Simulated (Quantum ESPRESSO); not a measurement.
# Depletion width, transport regime and band-edge tunnelling at a metal contact on heavily n-doped zinc-blende GaN

## What is wanted

A metal contact on an n-type semiconductor becomes usable as an ohmic contact when the depletion layer is thin enough for electrons to tunnel through it. For cubic GaN contacted along [001], with a chosen band bending and doping, the group needs the width of that layer, the regime that carries the current, and the probability that an electron at the bottom of the conduction band, with no parallel momentum, gets through.

The zinc-blende form is metastable and is grown as epitaxial films. The numbers below are not meant for the stable wurtzite form.

## The model

In the depletion approximation the donors leave a constant charge density $eN_D$ between the interface and a sharp edge at $z=W$. Poisson's equation then gives a parabolic conduction edge,

$$U(z)=\psi\left(1-\frac{z}{W}\right)^2,\qquad W=\sqrt{\frac{2\varepsilon_r\varepsilon_0(\psi/e)}{eN_D}} .$$

An electron at the bulk band edge lies at the depth $U(z)$ below the local edge and decays there at the rate $\kappa(U)$. The WKB approximation, with its prefactor set to one, gives $\mathcal T=e^{-X}$. Changing the variable from $z$ to $U$,

$$X=2\int_0^W\kappa\,dz=\frac{W}{\sqrt\psi}\int_0^{\psi}\frac{\kappa(U)}{\sqrt U}\,dU .$$

The last approximation is a parabolic band, $\kappa=\sqrt{2m_cU}/\hbar$. The integrand is then constant, and

$$X=\frac{W\sqrt{2m_c\psi}}{\hbar}=\frac{\psi}{E_{00}},\qquad E_{00}=\frac{e\hbar}{2}\sqrt{\frac{N_D}{m_c\varepsilon_r\varepsilon_0}} .$$

| quantity | symbol | value | unit | origin |
| --- | --- | --- | --- | --- |
| gap between the two band edges, from the levels of the ground-state run; both lie at this parallel wavevector | $E_g$ | 1.852 | eV | computed [1] |
| energy above the conduction edge of a propagating state of the lightest conduction band | $\delta_c$ | 0.1880 | eV | computed [2] |
| its wavevector along the normal, counted from the extremum at the zone centre | $k_c$ | 0.09654 | 1/Å | computed [2] |
| band bending: conduction edge at the interface over that in the bulk | $\psi$ | 0.832 | eV | chosen condition |
| static relative permittivity, isotropic | $\varepsilon_r$ | 10.54 | – | computed [3] |
| temperature | $T$ | 300 | K | chosen condition |
| ionised donors | $N_D$ | 2.00×10¹⁹ | cm⁻³ | chosen condition |

[1] Computed: Quantum ESPRESSO 7.5, plane-wave DFT, LDA, GBRV ultrasoft pseudopotentials.

[2] Computed: Quantum ESPRESSO 7.5, complex band structure by pwcond; plane-wave DFT, LDA, GBRV ultrasoft pseudopotentials.

[3] Computed: Quantum ESPRESSO 7.5, Quantum ESPRESSO plane-wave DFT, PBEsol, GBRV 1.5 PBEsol potentials; DFPT dielectric tensors, Born charges and zone-centre modes of the host.

Constants: $\hbar^2/2m_0$ = 3.81 eV Å²; $\varepsilon_0$ = 8.8542×10⁻¹² F/m; $e$ = 1.6022×10⁻¹⁹ C; $\hbar$ = 1.0546×10⁻³⁴ J s; $m_0$ = 9.1094×10⁻³¹ kg; $k_B$ = 8.6173×10⁻⁵ eV/K; $h$ = 6.6261×10⁻³⁴ J s.

## Mass, width and field

The mass comes from a propagating state a little above the edge. The factor $1+\delta_c/E_g$ corrects for the bending of the band, as in a two-band model:

$$\frac{m_c}{m_0}=\frac{(\hbar^2/2m_0)k_c^2}{\delta_c(1+\delta_c/E_g)}=\frac{3.81\times0.09654^2}{0.1880\times(1+0.1880/1.852)}=\frac{0.03551}{0.2071}=0.1715 .$$

With $N_D=2.00\times10^{25}\ \mathrm{m^{-3}}$ and $\psi/e=0.832$ V,

$$W=\sqrt{\frac{2\times10.54\times8.8542\times10^{-12}\times0.832}{1.6022\times10^{-19}\times2.00\times10^{25}}}\ \mathrm{m}=69.61\ \text{Å}.$$

The field is greatest at the interface. Since 1 V/Å is 100 MV/cm,

$$F_{max}=\frac{2\psi}{eW}=\frac{2\times0.832}{69.61}\times100=2.39\ \mathrm{MV/cm}.$$

## Which regime carries the current

Dividing $E_{00}$ by $e$ converts it from joules to electronvolts:

$$E_{00}=\frac{1.0546\times10^{-34}}{2}\sqrt{\frac{2.00\times10^{25}}{0.1715\times9.1094\times10^{-31}\times10.54\times8.8542\times10^{-12}}}\ \mathrm{eV}=61.76\ \mathrm{meV},$$

$$\frac{k_BT}{E_{00}}=\frac{8.6173\times10^{-5}\times300\times1000}{61.76}=0.419 .$$

This is below one, but not far below, so the boundary needs a closer look. For an electron at energy $E$ above the bulk edge, $U$ under the root in $\kappa$ becomes $U-E$. Differentiating the exponent gives

$$-\frac{dX}{dE}=\frac{1}{2E_{00}}\int_E^\psi\frac{dU}{\sqrt{U(U-E)}}\approx\frac{1}{2E_{00}}\ln\frac{4\psi}{E}\qquad(E\ll\psi).$$

Above the Fermi level the occupation falls at the rate $1/k_BT$. Field emission governs while this fall is steeper than the gain in transmission. The free-electron formula puts the Fermi level roughly 0.15 eV above the edge, so the logarithm is about 3 and the limit on $k_BT/E_{00}$ is about two thirds. The contact is therefore in field emission, with some thermal assistance.

## Tunnelling from the band edge

$$X=\frac{0.832\times1000}{61.76}=13.47,\qquad \mathcal T=e^{-13.47}=1.41\times10^{-6}.$$

Because $E_{00}\propto\sqrt{N_D}$, doubling the doping at fixed band bending raises the transmission by

$$g=\exp\left[13.47\left(1-\frac{1}{\sqrt2}\right)\right]=51.7 .$$

The parabolic assumption can be replaced by the evanescent branch from a complex band structure calculation:

The computed evanescent branch under the conduction edge (computed: Quantum ESPRESSO 7.5, complex band structure by pwcond; plane-wave DFT, LDA, GBRV ultrasoft pseudopotentials):

| depth below the edge (eV) | κ (1/Å) |
| --- | --- |
| 0.1520 | 0.07800 |
| 0.3220 | 0.1080 |
| 0.4920 | 0.1260 |
| 0.6620 | 0.1380 |
| 0.8320 | 0.1430 |

Divide each $\kappa$ by the square root of its depth, hold the first quotient constant from the edge to the first point, and sum the remaining intervals by trapezoids. This gives $I=0.1525\ \mathrm{eV^{1/2}/Å}$, and

$$X_{ref}=\frac{W}{\sqrt\psi}\,I=\frac{69.61}{\sqrt{0.832}}\times0.1525=11.64 .$$

| step | symbol | value | unit |
| --- | --- | --- | --- |
| conduction mass at the edge | $m_c$ | 0.1715 | m₀ |
| width of the depletion layer | $W$ | 69.61 | Å |
| field at the interface | $F_{max}$ | 2.39 | MV/cm |
| characteristic energy | $E_{00}$ | 61.76 | meV |
| thermal energy over E₀₀ | $k_BT/E_{00}$ | 0.419 | – |
| tunnelling exponent, parabolic band | $X$ | 13.47 | – |
| transmission | $\mathcal{T}$ | 1.41×10⁻⁶ | – |
| gain in transmission if the doping is doubled | $g$ | 51.7 | – |
| integral of κ/√U over the depth | $I$ | 0.1525 | eV^½/Å |
| exponent from the computed branch | $X_{ref}$ | 11.64 | – |

| quantity | estimate | reference | unit | estimate less reference |
| --- | --- | --- | --- | --- |
| tunnelling exponent; reference: WKB over the computed branch in the same potential | 13.47 | 11.64 (a) | – | +1.83 (+15.7 %) |
| transmission | 1.41×10⁻⁶ | 8.81×10⁻⁶ (a) | – | −7.40×10⁻⁶ (factor 0.16) |

(a) Full calculation, as in [2].

## Why the parabola gives too little tunnelling

The reference is a WKB exponent in the same potential, with the LDA branch in place of the parabola. Only that branch comes from a full calculation. The depletion potential, the WKB approximation and the prefactor of one are common to both values and remain untested. Against this reference the simple exponent is too large by 1.83, which makes the transmission too small by a factor of about six. The gain from doubled doping is overstated as well, because it grows exponentially with the same exponent.

The table shows the main cause. A parabola keeps $\kappa/\sqrt U$ constant, whereas the computed quotient falls from 0.20 to 0.16, because the branch bends over towards the valence band. Continuing the two-band law used for the mass into the gap gives $\kappa^2=(2m_c/\hbar^2)\,U(1-U/E_g)$. Expanding the root and integrating lowers the exponent by the fraction $\psi/4E_g$ in first order, and by about 12% with the next term. That accounts for most of the miss. The remainder, about 0.2 in the exponent, is of the size of small numerical effects: holding the first quotient constant up to the edge makes the reference slightly too low, and a mismatch of a few meV between the energy scales of the two runs makes the mass slightly too heavy.

## The answer and its doubt

The depletion layer is about 70 Å wide and field emission carries the current. With the LDA branch, the PBEsol permittivity and a barrier without image force, the better value for the band-edge transmission is $8.81\times10^{-6}$, about one electron in a hundred thousand per attempt.

For a real cubic film the value may be lower or higher. The LDA gap is too small, and estimate and reference share this error. A larger gap straightens the branch and, by the two-band argument, tends to make the mass heavier. Both raise the exponent and lower the transmission.

Two other errors act the other way. The permittivity was computed with a different functional from the bands, and at a slightly larger lattice constant. That functional also tends to give too small a gap and hence too strong an electronic screening. If $\varepsilon_r$ is too high for this reason, $W$ and the exponent are too large. The model also leaves out image-force lowering, which thins the barrier. The calculation does not show which side wins. Because the transmission depends exponentially on the exponent, the value above is at best an order of magnitude.

The band-edge value is not the transmission of the typical current-carrying electron. In the parabolic model, integrating the slope above from the band edge to the Fermi level gives electrons there a transmission well over a hundred times higher. On the computed branch, which flattens with depth, the gain is smaller.

The most useful improvement is a complex band structure from a hybrid functional or a quasiparticle method, which corrects mass and branch together. On the experimental side, capacitance–voltage data would fix $\psi$ and $N_D$, and contact resistance against temperature would test the regime.

## Where the formula holds

- **Temperature:** at this doping, field emission governs up to somewhat below 500 K. Thermionic-field emission takes over above that.
- **Doping:** at 300 K the same change comes at about half the present doping. Below roughly $10^{17}\ \mathrm{cm^{-3}}$ the current is thermionic, over the top of the barrier.
- **Band bending:** the parabolic error in the exponent grows as $\psi^2/4E_gE_{00}$ and reaches one between 0.6 and 0.7 eV here. Beyond that the true branch should be used.
- **Layer width:** the layer is only about two donor spacings thick, so a patch of its own size covers just a few donors. At still higher doping, local paths through chance groups of donors replace the smooth barrier, and WKB itself fails once $X$ approaches one.

Measured cost of this study's runs, whether or not they are used above (GaN), on shared hosts:

| program | run | level | atoms | k-mesh | cutoff | hardware | wall time |
| --- | --- | --- | --- | --- | --- | --- | --- |
| Quantum ESPRESSO's pw.x | cell relaxation | PBEsol | 2 | 10×10×10 | 544.2 eV | 4 MPI ranks of Arm Neoverse V1 | 10 s |
| Quantum ESPRESSO's pw.x, ph.x and dynmat.x | SCF and linear response | PBEsol | 2 | 10×10×10 | 544.2 eV | 4 MPI ranks of Arm Neoverse V1 | 64 s |
| Quantum ESPRESSO's pw.x | relaxation of atoms | PBEsol | 2 | 9×9×9 | 367.4 eV | 2 MPI ranks of Arm Neoverse V1 | 2.2 s |
| Quantum ESPRESSO's pw.x | relaxation of atoms | PBEsol | 2 | 9×9×9 | 544.2 eV | 2 MPI ranks of Arm Neoverse V1 | 3.9 s |
| Quantum ESPRESSO's pw.x | SCF | LDA | 4 | 8×8×6 | 40 Ry | 2 MPI ranks of Intel Xeon Platinum 8488C (Sapphire Rapids) | 14 s |
| Quantum ESPRESSO's pwcond.x | complex bands | LDA | 4 | – | – | 2 MPI ranks of Intel Xeon Platinum 8488C (Sapphire Rapids) | 75 s |

Each time is that of one step. Some steps read the files of earlier runs, which need not all be listed here.
